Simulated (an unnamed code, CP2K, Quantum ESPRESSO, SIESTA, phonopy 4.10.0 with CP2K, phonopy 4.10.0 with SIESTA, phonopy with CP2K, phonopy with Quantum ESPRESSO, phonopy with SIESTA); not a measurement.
# As (P-3m1): zone-centre modes from displaced atoms, part 2 of 2

Is this structure of As (P-3m1) stable at the zone centre, and do the programs agree?

Quantum ESPRESSO 7.5; DFT LDA, scalar-relativistic, plane waves, JTH PAW pseudopotentials (first level; the others are named where they enter).

So far, highest optical zone-centre mode (no LO-TO term) (cm⁻¹): step 5 (force constants by phonopy, Quantum ESPRESSO LDA (own cell)) 316; step 8 (from forces to phonons, CP2K LDA DZVP-MOLOPT-SR-GTH (own cell)) 321.

### Step 9. The two compared: Quantum ESPRESSO LDA JTH PAW 40 (own cell) and CP2K LDA DZVP-MOLOPT-SR-GTH 500 (own cell)

Modes are matched by rank at each shared wavevector, so modes of unlike symmetry can be paired where their order differs.

Numbers from this step:

```yaml
root_mean_square_difference: 6.9 cm⁻¹
largest_difference: 7.52 cm⁻¹
```

Mode numbers are those of the first run; the acoustic modes at Γ are left out. Frequencies side by side, by row:

| q (reciprocal lattice) | mode | Quantum ESPRESSO LDA JTH PAW 40 (own cell) (cm⁻¹) | CP2K LDA DZVP-MOLOPT-SR-GTH 500 (own cell) (cm⁻¹) |
| --- | --- | --- | --- |
| 0 0 0 | 4 | 247.4 | 254.9 |
| 0 0 0 | 5 | 247.4 | 254.9 |
| 0 0 0 | 6 | 315.8 | 321.2 |

The largest difference on the solved modes is 7.5 cm⁻¹, 2.4 % of the first level's highest frequency, between 247 and 255 cm⁻¹ as paired by rank.

### Step 10. Relaxing the atoms, SIESTA LDA DZP

The cell is kept, and the atoms are brought to rest at this level, so that the force constants belong to its own geometry. Strictly confined atomic orbitals (DZP) keep the basis small; forces then carry an error of the basis and a ripple from the real-space grid.

This step: DFT LDA, numerical atomic orbitals (DZP), PseudoDojo norm-conserving pseudopotentials converted to PSML (SIESTA 5.4.2).

Input file relax.py:

```python
import os
import numpy as np
from ase.io import read, write
from ase.units import Rydberg
from ase.calculators.siesta import Siesta
from ase.calculators.siesta.parameters import Species
from ase.constraints import FixSymmetry
from ase.optimize import BFGS

def calculator(label):
    return Siesta(label='siesta', directory=label, command='mpirun -n 2 siesta < PREFIX.fdf > PREFIX.out', xc='PW92', basis_set='DZP',
                  energy_shift=0.005 * Rydberg, mesh_cutoff=400 * Rydberg, spin='non-polarized', pseudo_path=os.path.abspath('pseudo'), symlink_pseudos=True,
                  species=[Species(symbol=e, basis_set='DZP', pseudopotential=e + '.psml') for e in ['As']],
                  fdf_arguments={'kgrid.MonkhorstPack': ['9 0 0 0.0', '0 9 0 0.0', '0 0 1 0.0'], 'SCF.DM.Tolerance': 1e-6, 'MaxSCFIterations': 200, 'SCF.MustConverge': True,
                                 'ElectronicTemperature': '0.01 eV', 'SCF.Mixer.Weight': 0.2, 'SCF.Mixer.History': 8, 'Diag.ParallelOverK': True})

atoms = read('POSCAR')
atoms.set_constraint(FixSymmetry(atoms, symprec=1e-3))
atoms.calc = calculator('relax')
opt = BFGS(atoms, trajectory='relax.traj')
if not opt.run(fmax=0.002, steps=80):
    raise RuntimeError('relaxation not converged')
print('cell', atoms.cell.cellpar().round(4), 'volume per atom', round(atoms.get_volume() / len(atoms), 4))
```

Input file POSCAR:

```
As
 1.0000000000000000
     3.5126938193319424    0.0000000000000000    0.0000000000000000
    -1.7563469096659712    3.0420820832580473    0.0000000000000000
     0.0000000000000000    0.0000000000000000   20.0000000000000000
 As 
   2
Direct
  0.3333333333333334  0.6666666666666666  0.5345889000000000
  0.6666666666666666  0.3333333333333334  0.4654111000000001
```

Launch:

```
$ python relax.py
```

The log of the run:

```text
[clock times left out]
Step          Energy          fmax
BFGS:    0    -5765.001368        1.334100
BFGS:    1    -5765.042095        0.806421
BFGS:    2    -5765.066521        0.040355
BFGS:    3    -5765.066583        0.001294
cell [  3.5127   3.5127  20.      90.      90.     120.    ] volume per atom 106.859
```

Relaxation path:

| step | energy less that of the first step (eV) | largest force (eV/Å) |
| --- | --- | --- |
| 1 | 0.0000 | 1.3341 |
| 2 | -0.0407 | 0.8064 |
| 3 | -0.0652 | 0.0404 |
| 4 | -0.0652 | 0.0013 |

The atoms that moved most (Å):

| atom | dx | dy | dz | length |
| --- | --- | --- | --- | --- |
| As1 | 0.000 | 0.000 | 0.050 | 0.050 |
| As2 | 0.000 | 0.000 | -0.050 | 0.050 |

The relaxed structure:

```cif
data_structure
_symmetry_space_group_name_H-M 'P 1'
_symmetry_Int_Tables_number 1
_cell_length_a 3.5127
_cell_length_b 3.5127
_cell_length_c 20.0000
_cell_angle_alpha 90.000
_cell_angle_beta 90.000
_cell_angle_gamma 120.000
_cell_volume 213.72
loop_
_atom_site_label
_atom_site_type_symbol
_atom_site_fract_x
_atom_site_fract_y
_atom_site_fract_z
_atom_site_occupancy
As1 As 0.33333 0.66667 0.53707 1
As2 As 0.66667 0.33333 0.46293 1
```

Worked out from the results:

| Property | Result |
| --- | --- |
| area per atom | 5.343 Å² |

The free energy falls by 32.6 meV an atom, and the optimiser's largest gradient ends at 0.001 eV/Å.

### Step 11. Forces on displaced atoms, SIESTA LDA DZP

In this tall cell the chosen directions point almost along c, so the in-plane shifts are only some thousandths of an Å and the in-plane and shear modes carry more noise.

Input file forces.py:

```python
import os
import numpy as np
from ase.io import read, write
from ase.units import Rydberg
from ase.calculators.siesta import Siesta
from ase.calculators.siesta.parameters import Species
from glob import glob

def calculator(label):
    return Siesta(label='siesta', directory=label, command='mpirun -n 2 siesta < PREFIX.fdf > PREFIX.out', xc='PW92', basis_set='DZP',
                  energy_shift=0.005 * Rydberg, mesh_cutoff=400 * Rydberg, spin='non-polarized', pseudo_path=os.path.abspath('pseudo'), symlink_pseudos=True,
                  species=[Species(symbol=e, basis_set='DZP', pseudopotential=e + '.psml') for e in ['As']],
                  fdf_arguments={'kgrid.MonkhorstPack': ['9 0 0 0.0', '0 9 0 0.0', '0 0 1 0.0'], 'SCF.DM.Tolerance': 1e-6, 'MaxSCFIterations': 200, 'SCF.MustConverge': True,
                                 'ElectronicTemperature': '0.01 eV', 'SCF.Mixer.Weight': 0.2, 'SCF.Mixer.History': 8, 'Diag.ParallelOverK': True})

forces = []
for name in sorted(glob('POSCAR-*')):
    atoms = read(name, format='vasp')
    atoms.calc = calculator(name.replace('POSCAR', 'disp'))
    forces.append(atoms.get_forces())
    print(name, 'energy', round(atoms.get_potential_energy(), 6), 'eV  largest force', round(float(abs(forces[-1]).max()), 5), 'eV/A', flush=True)
np.save('forces.npy', np.array(forces))
```

Changes to POSCAR since step 10:

```diff
@@ -8,3 +8,3 @@
 Direct
-  0.3333333333333334  0.6666666666666666  0.5345889000000000
-  0.6666666666666666  0.3333333333333334  0.4654111000000001
+  0.3333333333333333  0.6666666666666666  0.5370748000000000
+  0.6666666666666666  0.3333333333333333  0.4629252000000000
```

Input file displace.py:

```python
import phonopy
from phonopy.interface.calculator import read_crystal_structure, write_supercells_with_displacements

cell, info = read_crystal_structure('POSCAR', interface_mode='vasp')
ph = phonopy.Phonopy(cell, supercell_matrix=[1, 1, 1], primitive_matrix='P')
ph.generate_displacements(distance=0.03)
write_supercells_with_displacements('vasp', ph.supercell, ph.supercells_with_displacements)
ph.save('phonopy_disp.yaml')
print(len(ph.supercells_with_displacements), 'displaced supercells of', len(ph.supercell), 'atoms')
```

Launch:

```
$ python displace.py
$ python forces.py
```

The log of the run:

```text
POSCAR-001 energy -5765.061058 eV  largest force 0.36608 eV/A
POSCAR-002 energy -5765.060837 eV  largest force 0.38345 eV/A
```

The largest force component is 0.38 eV/Å.

### Step 12. Force constants by phonopy, SIESTA LDA DZP

Input file phonons.py:

```python
import numpy as np
import phonopy

ph = phonopy.load('phonopy_disp.yaml', produce_fc=False, is_nac=False)
f = np.load('forces.npy')
ph.forces = f - f.mean(axis=1, keepdims=True)
ph.produce_force_constants()
ph.symmetrize_force_constants()
ph.run_qpoints([[0, 0, 0]])
print('THz', np.round(ph.qpoints.frequencies[0], 3))
ph.set_irreps([0, 0, 0], degeneracy_tolerance=0.05)
ph.show_irreps()
```

Launch:

```
$ python phonons.py
```

The log of the run:

```text
THz [-0.    -0.     0.     7.074  7.074  9.094]

-------------------------------
  Irreducible representations
-------------------------------
q-point: [0. 0. 0.]
Point group: -3m
Point group at q-point: -3m

Original rotation matrices:

     1         2         3         4         5         6
 --------  --------  --------  --------  --------  --------
  1  0  0  -1  0  0   0 -1  0   0  1  0  -1  1  0   1 -1  0
  0  1  0   0 -1  0   1 -1  0  -1  1  0  -1  0  0   1  0  0
  0  0  1   0  0 -1   0  0  1   0  0 -1   0  0  1   0  0 -1

     7         8         9        10        11        12
 --------  --------  --------  --------  --------  --------
[...]
Transformation matrix:

 1.000 -0.000  0.000
 0.000  1.000  0.000
 0.000  0.000  1.000

Rotation matrices after transformation matrix:

     E         i        C3        S6        C3        S6
 --------  --------  --------  --------  --------  --------
[...]
C2'       sgd       C2'       sgd       C2'       sgd
 --------  --------  --------  --------  --------  --------
[...]
1  0  0  -1  0  0   0 -1  0   0  1  0  -1  1  0   1 -1  0
  0  0 -1   0  0  1   0  0 -1   0  0  1   0  0 -1   0  0  1

Character table:

  1 (  -0.000): Not found. Try adjusting tolerance value in IRREPS.
    ( 3,   0.0) ( 3, 180.0) ( 0,   0.0) ( 0,   0.0) ( 0,   0.0) ( 0,   0.0)
    ( 1, 180.0) ( 1,   0.0) ( 1, 180.0) ( 1,   0.0) ( 1, 180.0) ( 1,   0.0)

  4 (   7.074): Eg
    ( 2,   0.0) ( 2,   0.0) ( 1, 180.0) ( 1, 180.0) ( 1, 180.0) ( 1, 180.0)
    ( 0,   0.0) ( 0,   0.0) ( 0,   0.0) ( 0,   0.0) ( 0,   0.0) ( 0,   0.0)

  6 (   9.094): A1g
    ( 1,   0.0) ( 1,   0.0) ( 1,   0.0) ( 1,   0.0) ( 1,   0.0) ( 1,   0.0)
    ( 1,   0.0) ( 1,   0.0) ( 1,   0.0) ( 1,   0.0) ( 1,   0.0) ( 1,   0.0)
```

Worked out from the results:

```yaml
highest_optical_zone_centre_mode_no_lo_to_term: 303.4 cm⁻¹
lowest_optical_zone_centre_mode: 236.0 cm⁻¹
```

No LO-TO term; unit eigenvectors of the mass-weighted matrix. Modes at Γ:

| mode | frequency (cm⁻¹) |
| --- | --- |
| 1 | 0.0 |
| 2 | 0.0 |
| 3 | 0.0 |
| 4 | 236.0 |
| 5 | 236.0 |
| 6 | 303.3 |

The highest optical mode goes from 316 cm⁻¹ in the first level to 303 cm⁻¹ in the same cell.

### Step 13. The two compared: Quantum ESPRESSO LDA JTH PAW 40 (own cell) and SIESTA LDA DZP

Modes are paired by rank here, not by symmetry.

Numbers from this step:

- root-mean-square difference: 11.77 cm⁻¹
- largest difference: 12.4 cm⁻¹

Mode numbers are those of the first run; the acoustic modes at Γ are left out. Frequencies side by side, by row:

| q (reciprocal lattice) | mode | Quantum ESPRESSO LDA JTH PAW 40 (own cell) (cm⁻¹) | SIESTA LDA DZP (cm⁻¹) |
| --- | --- | --- | --- |
| 0 0 0 | 4 | 247.4 | 236 |
| 0 0 0 | 5 | 247.4 | 236 |
| 0 0 0 | 6 | 315.8 | 303.4 |

The largest difference on the solved modes is 12.4 cm⁻¹, 3.9 % of the first level's highest frequency, between 316 and 303 cm⁻¹ as paired by rank.

### Step 14. All levels side by side

Results are set side by side.

Optical modes at the zone centre, no LO-TO term. Levels:

| level | volume (Å³/atom) | highest (cm⁻¹) | median (cm⁻¹) | lowest optical (cm⁻¹) | imaginary modes |
| --- | --- | --- | --- | --- | --- |
| Quantum ESPRESSO LDA JTH PAW 40 (own cell) | 106.9 | 315.8 | 247.4 | 247.4 | 0 |
| CP2K LDA DZVP-MOLOPT-SR-GTH 500 (own cell) | 106.8 | 321.2 | 254.9 | 254.9 | 0 |
| SIESTA LDA DZP | 106.9 | 303.4 | 236 | 236 | 0 |

The highest mode spans 303.4 to 321.2 cm⁻¹ over the rows.

### Step 15. Summary of results

- space group after relaxation: P-3m1
- highest and lowest optical mode, Quantum ESPRESSO LDA JTH PAW 40 (own cell): 316 and 247 cm⁻¹
- highest and lowest optical mode, CP2K LDA DZVP-MOLOPT-SR-GTH 500 (own cell): 321 and 255 cm⁻¹
- highest and lowest optical mode, SIESTA LDA DZP: 303 and 236 cm⁻¹
- highest optical zone-centre mode (no LO-TO term) (first level): 315.8 cm⁻¹

In words: With Quantum ESPRESSO LDA the optical modes of As at the zone centre run from 247 to 316 cm⁻¹, so it is stable at Γ. In the first level's cell, SIESTA LDA DZP misses Quantum ESPRESSO LDA JTH PAW 40 by 3.7 % of its highest frequency (root mean square). Each in its own relaxed cell, CP2K LDA DZVP-MOLOPT-SR-GTH 500 misses Quantum ESPRESSO LDA JTH PAW 40 by 2.2 % of its highest frequency (root mean square). CP2K LDA DZVP-MOLOPT-SR-GTH 500 (own cell) and SIESTA LDA DZP stand 5.9 % apart by the same measure. Where modes are paired by rank, a crossing of modes can hide larger changes than these shares show. No row of the table has an imaginary mode at the zone centre; other wavevectors were not solved. These are harmonic frequencies at zero temperature: anharmonic shifts and linewidths and thermal expansion are left out. The sheet is repeated along c with vacuum between and no cut of the Coulomb interaction. The sheet was typed on a prototype.

[Host names and launcher messages were left out of these logs when they were recorded.]

[Logs are printed without paths, hosts, clocks, repeated set-up lines and the standing remarks that a program may print on its own settings, such as how far it seeks lower states.]

[Hosts, paths, dates, database ids (printed as entryN), source tags and the programs' standing remarks are cut or masked in the printed files.]
